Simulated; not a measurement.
# Br on Mo(110): change of the work function, part 2 of 4

How does Br on the hollow site change the work function of Mo(110) as the layer fills?

Plane-wave DFT, PBE, built-in PAW.

So far, work function, upper face (eV): step 2 (the clean slab) 4.60.

### 3. Adsorbate added, k-mesh 4×4×1, coverage 0.111 ML

System of this step: Br/Mo(110). The cell holds 37 atoms: 36 Mo and 1 Br. Cell: a = 8.184 Å, b = 8.184 Å, c = 27.004 Å, α = 90.0°, β = 90.0°, γ = 70.5°. Vacuum lies along c.

The clean slab as it ended is repeated in the plane and the adsorbate is set on one face; the cell's size fixes the coverage, and the k-mesh shrinks with it to keep the sampling density about even. Adsorbate and upper layers relax, since the dipole depends on the height.

The input, input.yaml:

```yaml
crystal:
  lattice:
    - [6.6821590821, -4.725, 0.0]
    - [6.6821590821, 4.725, 0.0]
    - [0.0, 0.0, 27.0044874923]
  atoms:
    - { symbol: Mo, position: [0.0, 0.0, 0.3332779414] }
    - { symbol: Mo, position: [0.1666666667, 0.1666666667, 0.4157600237] }
    - { symbol: Mo, position: [0.0, 0.0, 0.4990654282] }
    - { symbol: Mo, position: [0.1666666667, 0.1666666667, 0.5785393209] }
    - { symbol: Mo, position: [0.0, 0.3333333333, 0.3332779414] }
    - { symbol: Mo, position: [0.1666666667, 0.5, 0.4157600237] }
    - { symbol: Mo, position: [0.0, 0.3333333333, 0.4990654282] }
    - { symbol: Mo, position: [0.1666666667, 0.5, 0.5785393209] }
    - { symbol: Mo, position: [0.0, 0.6666666667, 0.3332779414] }
    - { symbol: Mo, position: [0.1666666667, 0.8333333333, 0.4157600237] }
    - { symbol: Mo, position: [0.0, 0.6666666667, 0.4990654282] }
    - { symbol: Mo, position: [0.1666666667, 0.8333333333, 0.5785393209] }
    - { symbol: Mo, position: [0.3333333333, 0.0, 0.3332779414] }
    - { symbol: Mo, position: [0.5, 0.1666666667, 0.4157600237] }
    - { symbol: Mo, position: [0.3333333333, 0.0, 0.4990654282] }
    - { symbol: Mo, position: [0.5, 0.1666666667, 0.5785393209] }
    - { symbol: Mo, position: [0.3333333333, 0.3333333333, 0.3332779414] }
    - { symbol: Mo, position: [0.5, 0.5, 0.4157600237] }
    - { symbol: Mo, position: [0.3333333333, 0.3333333333, 0.4990654282] }
    - { symbol: Mo, position: [0.5, 0.5, 0.5785393209] }
    - { symbol: Mo, position: [0.3333333333, 0.6666666667, 0.3332779414] }
    - { symbol: Mo, position: [0.5, 0.8333333333, 0.4157600237] }
    - { symbol: Mo, position: [0.3333333333, 0.6666666667, 0.4990654282] }
    - { symbol: Mo, position: [0.5, 0.8333333333, 0.5785393209] }
    - { symbol: Mo, position: [0.6666666667, 0.0, 0.3332779414] }
    - { symbol: Mo, position: [0.8333333333, 0.1666666667, 0.4157600237] }
    - { symbol: Mo, position: [0.6666666667, 0.0, 0.4990654282] }
    - { symbol: Mo, position: [0.8333333333, 0.1666666667, 0.5785393209] }
    - { symbol: Mo, position: [0.6666666667, 0.3333333333, 0.3332779414] }
    - { symbol: Mo, position: [0.8333333333, 0.5, 0.4157600237] }
    - { symbol: Mo, position: [0.6666666667, 0.3333333333, 0.4990654282] }
    - { symbol: Mo, position: [0.8333333333, 0.5, 0.5785393209] }
    - { symbol: Mo, position: [0.6666666667, 0.6666666667, 0.3332779414] }
    - { symbol: Mo, position: [0.8333333333, 0.8333333333, 0.4157600237] }
    - { symbol: Mo, position: [0.6666666667, 0.6666666667, 0.4990654282] }
    - { symbol: Mo, position: [0.8333333333, 0.8333333333, 0.5785393209] }
    - { symbol: Br, position: [0.28, 0.28, 0.6667220586] }
kpoints:
  mp_grid: { grid: [4, 4, 1] }
hamiltonian:
  xc: pbe
scf:
  occupations: { method: fermi_dirac, width: 0.1 }
  convergence: { dr2_threshold: 1.0e-08 }
efield:
  axis: 3
  dipole_correction: true
  ramp_position: 0.97
  ramp_width: 0.06
relax:
  f_tol: 0.02
  max_steps: 60
  constraints:
    - { sites: [0, 1, 4, 5, 8, 9, 12, 13, 16, 17, 20, 21, 24, 25, 28, 29, 32, 33] }
output:
  write_potential: true
  write_density: true
  volumetric_format: npy
```

The run is started by

```
$ dft run input.yaml --threads 4 --pin off --max-ram 16384MiB --backend cpu --events-out ev --progress --plain --runs-dir out
```

Numbers of over 12 decimals in the logs are rounded to 6 here.

The program printed:

```text
[...]
Crystal: 37 atoms, lattice volume = 1705.236 Å³
Basis set: ecut = 420 eV, 33319 PW (Γ), exchange–correlation on 120×120×384 points (8 copies of the dense FFT grid, shifted against one another)
Bands: 307, of which v1, the nominal top of the filled ones, is band 256 counted from 1 (255 counted from 0)
Symmetry: 2 space group operations
[...]
k-points: 7 of 16 (time reversal used)
[...]
SCF iter   1: F=—  HF=-181180.449398 eV  |F-HF|=—  |Δ(HF+E_count)|=         —  Δρ=4.18e-3  dr2=2.35e0  ethr=1.77e-3  p=0.065 e·Å  D=6.86e-3 V/Å  ΔV_dip=-0.19 eV  dr2_dipole=3.17e-1  V_vac-E_F(+/−)=4.64/4.82 eV  ⟨swp⟩=10.4  Hψ=11405  notcnv=0
[...]
SCF iter  10: F=-181180.386389 eV  HF=-181180.386389 eV  |F-HF|=2.26e-8  |Δ(HF+E_count)|=   5.49e-8  Δρ=3.52e-7  dr2=4.32e-9  ethr=1.96e-12  p=0.015 e·Å  D=1.58e-3 V/Å  ΔV_dip=-0.04 eV  dr2_dipole=1.84e-10  V_vac-E_F(+/−)=4.63/4.68 eV  ⟨swp⟩=11.1  Hψ=15794  notcnv=0
SCF 1 converged in 10 iterations: F = -181180.386389 eV  dr2 = 4.32e-9
[...]
relax step   1: F+E_penalty+E_count = -181180.38638860 eV  Δ(F+E_penalty+E_count) = +0.000e0 eV  max|allowed force component| = 1.134e0 eV/Å  Δτ_max = 0.0000 Å  (10 SCF iters, accepted)
[...]
SCF iter  10: F=-181180.576582 eV  HF=-181180.576582 eV  |F-HF|=9.95e-9  |Δ(HF+E_count)|=   1.17e-8  Δρ=2.52e-7  dr2=1.93e-9  ethr=1.96e-12  p=0.077 e·Å  D=8.18e-3 V/Å  ΔV_dip=-0.22 eV  dr2_dipole=2.56e-11  V_vac-E_F(+/−)=4.45/4.67 eV  ⟨swp⟩=11.4  Hψ=15436  notcnv=0
SCF 2 converged in 10 iterations: F = -181180.576582 eV  dr2 = 1.93e-9
[...]
relax step   2: F+E_penalty+E_count = -181180.57658169 eV  Δ(F+E_penalty+E_count) = -1.902e-1 eV  max|allowed force component| = 3.304e-1 eV/Å  Δτ_max = 0.1857 Å  (10 SCF iters, accepted)
SCF iter   1: F=—  HF=-181180.607734 eV  |F-HF|=—  |Δ(HF+E_count)|=         —  Δρ=2.10e-3  dr2=1.26e-1  ethr=2.36e-4  p=0.077 e·Å  D=8.18e-3 V/Å  ΔV_dip=-0.22 eV  dr2_dipole=2.89e-2  V_vac-E_F(+/−)=4.45/4.67 eV  ⟨swp⟩=3.9  Hψ=4854  notcnv=0
[...]
SCF iter   9: F=-181180.596661 eV  HF=-181180.596661 eV  |F-HF|=1.08e-8  |Δ(HF+E_count)|=   6.00e-8  Δρ=3.26e-7  dr2=4.20e-9  ethr=1.96e-12  p=0.102 e·Å  D=1.09e-2 V/Å  ΔV_dip=-0.29 eV  dr2_dipole=2.36e-11  V_vac-E_F(+/−)=4.38/4.68 eV  ⟨swp⟩=11.1  Hψ=16105  notcnv=0
SCF 3 converged in 9 iterations: F = -181180.596661 eV  dr2 = 4.20e-9
relax step   3: F+E_penalty+E_count = -181180.59666085 eV  Δ(F+E_penalty+E_count) = -2.008e-2 eV  max|allowed force component| = 3.276e-1 eV/Å  Δτ_max = 0.1016 Å  (9 SCF iters, accepted)
[...]
relax step   4: F+E_penalty+E_count = -181180.60645470 eV  Δ(F+E_penalty+E_count) = -9.794e-3 eV  max|allowed force component| = 1.060e-1 eV/Å  Δτ_max = 0.0687 Å  (8 SCF iters, accepted)
SCF iter   1: F=—  HF=-181180.607111 eV  |F-HF|=—  |Δ(HF+E_count)|=         —  Δρ=3.35e-4  dr2=2.58e-3  ethr=1.29e-5  p=0.092 e·Å  D=9.77e-3 V/Å  ΔV_dip=-0.26 eV  dr2_dipole=1.00e-4  V_vac-E_F(+/−)=4.41/4.68 eV  ⟨swp⟩=4.0  Hψ=4446  notcnv=0
[...]
SCF iter   7: F=-181180.609794 eV  HF=-181180.609794 eV  |F-HF|=1.20e-8  |Δ(HF+E_count)|=   7.15e-8  Δρ=4.48e-7  dr2=6.55e-9  ethr=1.96e-12  p=0.092 e·Å  D=9.75e-3 V/Å  ΔV_dip=-0.26 eV  dr2_dipole=9.53e-12  V_vac-E_F(+/−)=4.41/4.68 eV  ⟨swp⟩=11.1  Hψ=16883  notcnv=0
SCF 5 converged in 7 iterations: F = -181180.609794 eV  dr2 = 6.55e-9
relax step   5: F+E_penalty+E_count = -181180.60979379 eV  Δ(F+E_penalty+E_count) = -3.339e-3 eV  max|allowed force component| = 1.904e-2 eV/Å  Δτ_max = 0.0515 Å  (7 SCF iters, accepted)
NSCF: frozen V_eff on 7 k-points
the search or the solves at the SCF's close seem to have found levels that the self-consistency loop had missed (the run counts 1). By its estimate they hold 4.08e-10 electrons. The energies and the density leave them out; if the run goes on with those levels, later outputs use occupations computed again with them
SCF converged after 7 iterations
Free energy (F): -181180.609794 eV
[...]
Internal energy: -181179.565526 eV  (E = F + TS)
E sigma→0 (E₀):  -181180.087660 eV
Entropy (-TS):   -1.044268 eV (-28.223 meV/atom)
Fermi energy:    4.171307 eV
Dipole field:    D = 0.009754 V/Å  (p = 0.091919 e·Å, saw-weighted, corrected)
Work function:   Φ+ = 4.4131 eV   Φ− = 4.6765 eV
[...]
--- Forces (eV/Å), atoms counted from 1 ---
  atom   1  Mo     0.00917424     0.00000000     0.51985293
  atom   2  Mo     0.05738214     0.00000000    -0.45162518
  atom   3  Mo     0.00096372     0.00000000    -0.00582855
  atom   4  Mo     0.01903956     0.00000000    -0.00207017
  atom   5  Mo    -0.00060309    -0.01835451     0.49153461
  atom   6  Mo    -0.00381774    -0.00417261    -0.44519424
  atom   7  Mo    -0.00741582    -0.00524344     0.00393759
  atom   8  Mo    -0.00597539    -0.00254956     0.00130060
  atom   9  Mo    -0.00030318    -0.02550875     0.50291025
  atom  10  Mo     0.04804259     0.02015747    -0.53110478
  atom  11  Mo    -0.00079950     0.00131217     0.00888052
  atom  12  Mo    -0.00075103     0.00504148     0.00078601
  atom  13  Mo    -0.00060309     0.01835451     0.49153461
  atom  14  Mo    -0.00381774     0.00417261    -0.44519424
  atom  15  Mo    -0.00741582     0.00524344     0.00393759
  atom  16  Mo    -0.00597539     0.00254956     0.00130060
  atom  17  Mo    -0.01316009     0.00000000     0.49063968
  atom  18  Mo    -0.02622907     0.00000000    -0.51722176
  atom  19  Mo     0.00247887     0.00000000     0.01168936
  atom  20  Mo    -0.00381638     0.00000000    -0.00766996
  atom  21  Mo    -0.00848955    -0.01483660     0.49303761
  atom  22  Mo    -0.03392143    -0.00696608    -0.53496837
  atom  23  Mo     0.00631836    -0.00428244    -0.00039756
  atom  24  Mo    -0.00121581    -0.00194423    -0.00222015
  atom  25  Mo    -0.00030318     0.02550875     0.50291025
  atom  26  Mo     0.04804259    -0.02015747    -0.53110478
  atom  27  Mo    -0.00079950    -0.00131217     0.00888052
  atom  28  Mo    -0.00075103    -0.00504148     0.00078601
  atom  29  Mo    -0.00848955     0.01483660     0.49303761
  atom  30  Mo    -0.03392143     0.00696608    -0.53496837
  atom  31  Mo     0.00631836     0.00428244    -0.00039756
  atom  32  Mo    -0.00121581     0.00194423    -0.00222015
  atom  33  Mo     0.02209727     0.00000000     0.51265847
  atom  34  Mo    -0.04533663     0.00000000    -0.52384425
  atom  35  Mo     0.00409187     0.00000000    -0.00272384
  atom  36  Mo    -0.00202197     0.00000000     0.00808775
  atom  37  Br    -0.00677338     0.00000000    -0.00897143
  max |Σ_I F_I| component: 2.69e-5 eV/Å
--- Band table (eV; the first three rows and the last of 7) ---
  k-point 0: bands = [... 252 lower, 3.9911, 4.1669, 4.2859, 4.4465, 4.4950, 4.5212, 4.5255, 4.7189, ... 47 higher]
  k-point 1: bands = [... 252 lower, 4.0949, 4.1690, 4.3212, 4.3804, 4.4366, 4.4890, 4.5257, 4.5938, ... 47 higher]
  k-point 2: bands = [... 252 lower, 4.0979, 4.1427, 4.1582, 4.1876, 4.2790, 4.3132, 4.4058, 4.4598, ... 47 higher]
  k-point 6: bands = [... 252 lower, 3.6986, 3.7098, 3.7305, 3.7432, 3.8234, 3.9226, 3.9717, 3.9859, ... 47 higher]
--- Relaxed structure (5 steps of the walk, 5 accepted, 0 SCFs on fresh bases) ---
  F+E_penalty+E_count = -181180.60979379 eV   max|allowed force component| = 1.904e-2 eV/Å
  atoms:
    - { symbol: Mo, position: [0.0, 0.0, 0.333278] }
    - { symbol: Mo, position: [0.1666666667, 0.1666666667, 0.415760] }
    - { symbol: Mo, position: [0.000595965, 0.000595965, 0.498887] }
    - { symbol: Mo, position: [0.161279, 0.161279, 0.580256] }
    - { symbol: Mo, position: [2.7755575615628914e-17, 0.333333, 0.333278] }
    - { symbol: Mo, position: [0.166667, 0.5, 0.415760] }
    - { symbol: Mo, position: [0.000681841, 0.334177, 0.499501] }
    - { symbol: Mo, position: [0.168736, 0.501345, 0.579696] }
    - { symbol: Mo, position: [0.0, 0.6666666667, 0.333278] }
    - { symbol: Mo, position: [0.166667, 0.8333333333, 0.415760] }
    - { symbol: Mo, position: [-0.00115557, 0.668767, 0.498371] }
    - { symbol: Mo, position: [0.168134, 0.832258, 0.578639] }
    - { symbol: Mo, position: [0.333333, 2.7755575615628914e-17, 0.333278] }
    - { symbol: Mo, position: [0.5, 0.166667, 0.415760] }
    - { symbol: Mo, position: [0.334177, 0.000681841, 0.499501] }
    - { symbol: Mo, position: [0.501345, 0.168736, 0.579696] }
    - { symbol: Mo, position: [0.333333, 0.333333, 0.333278] }
    - { symbol: Mo, position: [0.5, 0.5, 0.415760] }
    - { symbol: Mo, position: [0.333160, 0.333160, 0.499227] }
    - { symbol: Mo, position: [0.504006, 0.504006, 0.578406] }
    - { symbol: Mo, position: [0.3333333333, 0.666667, 0.333278] }
    - { symbol: Mo, position: [0.500000, 0.833333, 0.415760] }
    - { symbol: Mo, position: [0.332349, 0.666521, 0.499051] }
    - { symbol: Mo, position: [0.500407, 0.832812, 0.578274] }
    - { symbol: Mo, position: [0.6666666667, 0.0, 0.333278] }
    - { symbol: Mo, position: [0.8333333333, 0.166667, 0.415760] }
    - { symbol: Mo, position: [0.668767, -0.00115557, 0.498371] }
    - { symbol: Mo, position: [0.832258, 0.168134, 0.578639] }
    - { symbol: Mo, position: [0.666667, 0.3333333333, 0.333278] }
    - { symbol: Mo, position: [0.833333, 0.500000, 0.415760] }
    - { symbol: Mo, position: [0.666521, 0.332349, 0.499051] }
    - { symbol: Mo, position: [0.832812, 0.500407, 0.578274] }
    - { symbol: Mo, position: [0.6666666667, 0.6666666667, 0.333278] }
    - { symbol: Mo, position: [0.8333333333, 0.8333333333, 0.415760] }
    - { symbol: Mo, position: [0.666375, 0.666375, 0.499101] }
    - { symbol: Mo, position: [0.834232, 0.834232, 0.577969] }
    - { symbol: Br, position: [0.283912, 0.283912, 0.657738] }
```

It took 15 min on 4 threads of Arm Neoverse V1, shared host; peak memory 9.5 GiB.

This run has no spin polarisation although its electron count is odd.

Relaxation path:

```
step  energy less that of the first step (eV)  largest force component (eV/Å)
   1                                   0.0000                          1.1340
   2                                  -0.1902                          0.3304
   3                                  -0.2103                          0.3276
   4                                  -0.2201                          0.1060
   5                                  -0.2234                          0.0190
```

The run keeps the 2 symmetry operations that it works with, so distortions that break them were not tested.

The atoms that moved most (Å):

```
atom      dx      dy      dz  length
Br37   0.052   0.000  -0.243   0.248
 Mo4  -0.072   0.000   0.046   0.086
Mo20   0.054   0.000  -0.004   0.054
Mo16   0.023   0.003   0.031   0.039
 Mo8   0.023  -0.003   0.031   0.039
Mo11   0.006   0.015  -0.019   0.025
Mo27   0.006  -0.015  -0.019   0.025
Mo36   0.012   0.000  -0.015   0.020
```

The relaxed structure:

```
Mo Br
1.0
     6.68216   -4.72500    0.00000
     6.68216    4.72500    0.00000
     0.00000    0.00000   27.00449
Mo Br
36 1
Direct
  0.00000 0.00000 0.33328
  0.16667 0.16667 0.41576
  0.00060 0.00060 0.49889
  0.16128 0.16128 0.58026
  0.00000 0.33333 0.33328
  0.16667 0.50000 0.41576
  0.00068 0.33418 0.49950
  0.16874 0.50134 0.57970
  0.00000 0.66667 0.33328
  0.16667 0.83333 0.41576
  0.99884 0.66877 0.49837
  0.16813 0.83226 0.57864
  0.33333 0.00000 0.33328
  0.50000 0.16667 0.41576
  0.33418 0.00068 0.49950
  0.50134 0.16874 0.57970
  0.33333 0.33333 0.33328
  0.50000 0.50000 0.41576
  0.33316 0.33316 0.49923
  0.50401 0.50401 0.57841
  0.33333 0.66667 0.33328
  0.50000 0.83333 0.41576
  0.33235 0.66652 0.49905
  0.50041 0.83281 0.57827
  0.66667 0.00000 0.33328
  0.83333 0.16667 0.41576
  0.66877 0.99884 0.49837
  0.83226 0.16813 0.57864
  0.66667 0.33333 0.33328
  0.83333 0.50000 0.41576
  0.66652 0.33235 0.49905
  0.83281 0.50041 0.57827
  0.66667 0.66667 0.33328
  0.83333 0.83333 0.41576
  0.66637 0.66637 0.49910
  0.83423 0.83423 0.57797
  0.28391 0.28391 0.65774
```

Numbers from this step:

* energy at zero smearing: -181180.0877 eV
* work function, upper face: 4.413 eV
* work function, lower face: 4.676 eV
* dipole along the normal: 0.09192 e·Å
* step between the vacuum levels: -0.2634 eV

Running mean over 2.227 Å of the planar mean; the ramp of the sawtooth is left out. The electron's electrostatic potential energy less the Fermi level by z:

z (Å), electron's electrostatic potential energy less the Fermi level (eV) and a bar from the least value:
```
      3.5        4.7 ##############################
      4.0        4.7 ##############################
      4.5        4.7 ##############################
      5.0        4.7 ##############################
      5.5        4.6 ##############################
      6.0        4.5 ##############################
      6.5        4.2 #############################
      7.0        3.2 ############################
      7.5       -0.1 ######################
      8.0       -6.0 ############
      8.5      -10.8 #####
      9.0      -12.4 ##
      9.5      -12.6 ##
     10.0      -12.7 #
     10.5      -12.8 #
     11.0      -12.9 #
     11.5      -12.9 #
     12.0      -12.7 #
     12.5      -12.7 #
     13.0      -12.8 #
     13.5      -13.0 #
     14.0      -13.3 
     14.5      -13.6 
     15.0      -13.3 #
     15.5      -12.8 #
     16.0      -11.8 ###
     16.5       -8.2 #########
     17.0       -2.8 ##################
     17.5        1.0 ########################
     18.0        2.4 ##########################
     18.5        3.1 ###########################
     19.0        3.7 ############################
     19.5        4.2 #############################
     20.0        4.4 ##############################
     20.5        4.4 ##############################
     21.0        4.4 ##############################
     21.5        4.4 ##############################
     22.0        4.4 ##############################
     22.5        4.4 ##############################
     23.0        4.4 ##############################
     23.5        4.4 ##############################
```

The relaxation took 5 steps and lowered the energy by 0.22 eV; the largest force on the free atoms ends at 0.019 eV/Å.

The covered face has 4.41 eV, -0.19 eV against the clean one; the bare back face has moved by -0.02 eV, a measure of how thin the slab is.

[end of part 2 of 4]

[Logs are printed without paths, hosts, clocks, repeated set-up lines and the standing remarks that a program may print on its own settings, such as how far it seeks lower states.]

[Hosts, paths, dates, database ids (printed as entryN), source tags and the programs' standing remarks are cut or masked in the printed files.]

[Maps of the electrostatic potential energy from the program leave out the sawtooth potential of an applied field or a dipole correction, so their vacuum need not be flat; planar profiles and work functions include it.]
